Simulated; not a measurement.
# BaLiCl3 (built on the sites of a database entry of BaLiF3): cost and accuracy of phonon frequencies, part 5 of 5

Wanted: the same phonon run on BaLiCl3 (built on the sites of a database entry of BaLiF3) at several levels of theory.

DFT PBEsol, scalar-relativistic, plane waves, PAW (the session's first sound run).

So far. Step 14 (Relaxation at the next level, cutoff 420 eV, spin …): The volume is 23.51 Å³/atom, +6.8 % against the base level. Step 15 (Phonons at this level, cutoff 420 eV, task phonons by …): The highest optical mode at the zone centre (no LO-TO term) is 293.6 cm⁻¹, -46.0 cm⁻¹ against the base run, at a volume +6.8 % from the base. Acoustic zeros apart, the lowest mode solved is imaginary, 85.7i cm⁻¹, so the energy falls along it.

The structure was built from a prototype and need not be the compound's stable phase.

## (16) The series together (continued)

The runs together. Table of phonon density of states by wavenumber; read off at these points; values in 1/cm⁻¹/cell:

```
wavenumber (cm⁻¹)  PBEsol, PAW  LDA, PAW  PBE, PAW  r2SCAN+rVV10, PAW  RPBE, PAW  PBE+SOC, PAW
            -80.0      0.00315         -    0.0103                  -     0.0190        0.0104
            -60.0       0.0124   0.00958    0.0140             0.0108     0.0193        0.0141
            -40.0      0.00968   0.00589   0.00999            0.00652     0.0336       0.00999
            -20.0      0.00538   0.00443   0.00873            0.00496     0.0351       0.00876
              0.0      0.00568   0.00460    0.0104            0.00483     0.0186        0.0104
             20.0       0.0102   0.00772    0.0865            0.00820     0.0346        0.0865
             32.5        0.126    0.0207    0.0640             0.0229     0.0616        0.0640
             40.0       0.0778    0.0779    0.0862             0.0979     0.0638        0.0862
             42.5       0.0755     0.109    0.0842              0.140     0.0667        0.0842
             47.5       0.0958    0.0822    0.0693             0.0712     0.0553        0.0693
             60.0       0.0768    0.0889    0.0666             0.0915     0.0493        0.0666
             80.0       0.0455    0.0679    0.0437             0.0791     0.0381        0.0436
            100.0       0.0387    0.0485    0.0409             0.0475     0.0355        0.0409
            120.0       0.0399    0.0412    0.0405             0.0439     0.0333        0.0404
            140.0       0.0327    0.0392    0.0324             0.0393     0.0424        0.0324
            160.0       0.0373    0.0328    0.0708             0.0351     0.0811        0.0708
            172.5       0.0736    0.0426     0.128             0.0380     0.0877         0.128
            177.5        0.157    0.0685     0.120             0.0782     0.0238         0.120
            180.0        0.142    0.0855    0.0817             0.0888     0.0120        0.0817
            187.5        0.106     0.159    4.0e-5              0.130    0.00289        4.0e-5
            200.0      0.00177    0.0269    0.0129             0.0318     0.0331        0.0129
            220.0       0.0254    0.0150    0.0238            0.00801     0.0190        0.0238
            240.0       0.0197    0.0236   0.00825             0.0253     9.9e-4       0.00825
            260.0       0.0036    0.0114         0            0.00947     0.0812             0
            280.0            0    3.6e-4         0                  0     0.0265             0
            300.0            0         0    0.0762                  0     0.0224        0.0770
            320.0            0         0    0.0294                  0          -        0.0295
            332.5            0         0     0.160             0.0162          -         0.160
            337.5       0.0404         0    0.0496              0.169          -        0.0498
            340.0        0.104         0    0.0293              0.125          -        0.0295
            342.5        0.168         0   0.00911             0.0813          -       0.00917
            360.0       0.0689     0.107         -             0.0975          -             -
            362.5       0.0964     0.210         -              0.109          -             -
            367.5        0.103    0.0745         -            0.00246          -             -
            380.0      0.00632    0.0976         -                  -          -             -
```

The runs together, line Ba. Table of partial phonon density of states, Ba by wavenumber; read off at these points; values in 1/cm⁻¹/cell:

```
wavenumber (cm⁻¹)  PBEsol, PAW  LDA, PAW  PBE, PAW  r2SCAN+rVV10, PAW  RPBE, PAW  PBE+SOC, PAW
            -80.0            0         0    6.1e-6                  -     1.1e-4        6.5e-6
            -60.0       4.6e-5    9.8e-6    7.0e-5             3.0e-5    0.00145        7.0e-5
            -40.0       1.6e-4    2.4e-5    9.5e-4             8.9e-5     0.0118        9.4e-4
            -20.0       2.9e-4    6.0e-5    3.5e-4             3.2e-6     0.0354        3.6e-4
              0.0       2.1e-4    8.7e-5    8.2e-4             2.0e-4    0.00497        8.0e-4
             20.0      0.00480   0.00139    0.0819            0.00217     0.0246        0.0819
             34.4       0.0875    0.0213    0.0482             0.0279     0.0251        0.0481
             40.0       0.0751    0.0649    0.0519             0.0794     0.0324        0.0519
             43.6       0.0692    0.0829    0.0439             0.0891     0.0370        0.0439
             60.0       0.0341    0.0628    0.0284             0.0673     0.0100        0.0282
             80.0       0.0104    0.0230   0.00619             0.0260    0.00770       0.00621
            100.0      0.00253   0.00429   0.00175            0.00392    0.00368       0.00175
            120.0      0.00201    7.6e-4   0.00175             4.3e-4    0.00186       0.00175
            140.0      0.00107   0.00112   0.00124             1.5e-4     7.6e-4       0.00125
            160.0       7.3e-4    9.0e-4    5.7e-4             7.9e-5     7.2e-4        5.7e-4
            180.0       4.8e-4    3.6e-4    8.3e-4             1.7e-4     1.1e-4        8.3e-4
            200.0       4.7e-5    2.7e-4    7.9e-5             3.5e-4     1.0e-4        7.9e-5
            220.0       9.5e-5    1.3e-4    1.3e-5             1.8e-5          0        1.3e-5
            240.0            0    4.0e-5         0             2.4e-5          0             0
            260.0            0         0         0                  0     8.4e-5             0
            280.0            0         0         0                  0     1.4e-4             0
            300.0            0         0    8.0e-5                  0     2.6e-4        8.0e-5
            320.0            0         0    1.5e-4                  0     3.5e-5        1.5e-4
            340.0       4.1e-5         0    4.1e-4             7.9e-5          -        4.1e-4
            360.0       2.8e-4    4.7e-5         0             3.3e-4          -             0
            380.0       7.0e-5    3.7e-4         -                  0          -             -
            400.0            0    3.7e-5         -                  -          -             -
```

## (17) The ladder

All rungs together, with their cost.

Cost is the CPU time of the rung's last relaxation and its phonon run, which differ in method or in what they compute, so the costs are not like for like. Ladder, by row:

```
            level  volume (Å³/atom)  gap on mesh (eV)  highest optical mode at Γ (cm⁻¹)  lowest solved mode, acoustic zeros apart (cm⁻¹)  highest frequency (cm⁻¹)  zero-point energy (eV/cell)  mean ε∞  core-minutes
      PBEsol, PAW             22.01             4.149                             339.7                                              -82                     381.3                            –    3.554           6.9
         LDA, PAW              20.9             4.009                             361.3                                            -75.9                     399.8                            –    3.694             8
         PBE, PAW             23.51             4.324                             293.6                                            -85.7                       344                            –    3.349           7.4
r2SCAN+rVV10, PAW             22.49             4.751                             334.9                                            -75.3                       366                            –        –          73.7
        RPBE, PAW             25.21             4.497                             254.4                                            -90.2                     314.7                            –    3.163           7.9
     PBE+SOC, PAW             23.51             4.296                             293.6                                            -85.7                       344                            –     3.35          20.4
```

## (18) Results

| Item | Value |
| --- | --- |
| highest optical mode at the zone centre (no LO-TO term), PBEsol, PAW | 340 cm⁻¹ |
| highest optical mode at the zone centre (no LO-TO term), LDA, PAW | 361 cm⁻¹ |
| highest optical mode at the zone centre (no LO-TO term), PBE, PAW | 294 cm⁻¹ |
| highest optical mode at the zone centre (no LO-TO term), r2SCAN+rVV10, PAW | 335 cm⁻¹ |
| highest optical mode at the zone centre (no LO-TO term), RPBE, PAW | 254 cm⁻¹ |
| highest optical mode at the zone centre (no LO-TO term), PBE+SOC, PAW | 294 cm⁻¹ |

What this shows: Across the rungs the highest optical mode at the zone centre (no LO-TO term) spans 254 cm⁻¹ (RPBE, PAW) to 361 cm⁻¹ (LDA, PAW), a spread of 31.5 % of the base value, while the cell spans 20.90 (LDA, PAW) to 25.21 Å³/atom (RPBE, PAW). Rung by rung, a larger cell goes with a softer mode, which suggests that volume drives much of the spread. The structure has imaginary modes at every level. The phonon runs cost from 6.8 min (PBEsol, PAW) to 73 min (r2SCAN+rVV10, PAW) of CPU time. The rungs differ in method, mesh or in what they compute (field response, Raman tensors), so these times are not like for like. The lowest optical mode at Γ spans -43 cm⁻¹ (RPBE, PAW) to 58 cm⁻¹ (LDA, PAW) (negative means imaginary). Where the field response was not run the interpolation lacks the dipole term, so the LO-TO splitting is missing from branches, density of states and sums. An optical mode within 15 cm⁻¹ of zero is at the mercy of small errors in the force constants, and even its sign is uncertain. The starting cell was built on a prototype and not taken from a measurement, so the phase need not exist. These are harmonic frequencies at zero temperature: anharmonic shifts, linewidths and thermal expansion are left out.

Measured cost of this study's runs, whether or not they are used above (BaLiCl3, k-mesh 4×4×4, q-mesh 2×2×2), all on 4 threads of Arm Neoverse V1, shared host:

| run | level | atoms | cutoff | wall time |
| --- | --- | --- | --- | --- |
| DFPT phonons and Raman tensors | PBEsol | 5 | 420 eV | 1.9 min |
| DFPT phonons and Raman tensors | LDA | 5 | 420 eV | 2 min |
| DFPT phonons and Raman tensors | PBE | 5 | 420 eV | 2 min |
| finite-displacement phonons | r2SCAN+rVV10 | 5 in the unit cell | 500 eV | 18 min |
| DFPT phonons and Raman tensors | RPBE | 5 | 420 eV | 2.1 min |
| DFPT phonons | PBE, spin-orbit | 5 | 420 eV | 5.1 min |

[Logs are printed without paths, hosts, clocks, repeated set-up lines and the standing remarks that a program may print on its own settings, such as how far it seeks lower states.]

[Hosts, paths, dates, database ids (printed as entryN), source tags and the programs' standing remarks are cut or masked in the printed files.]
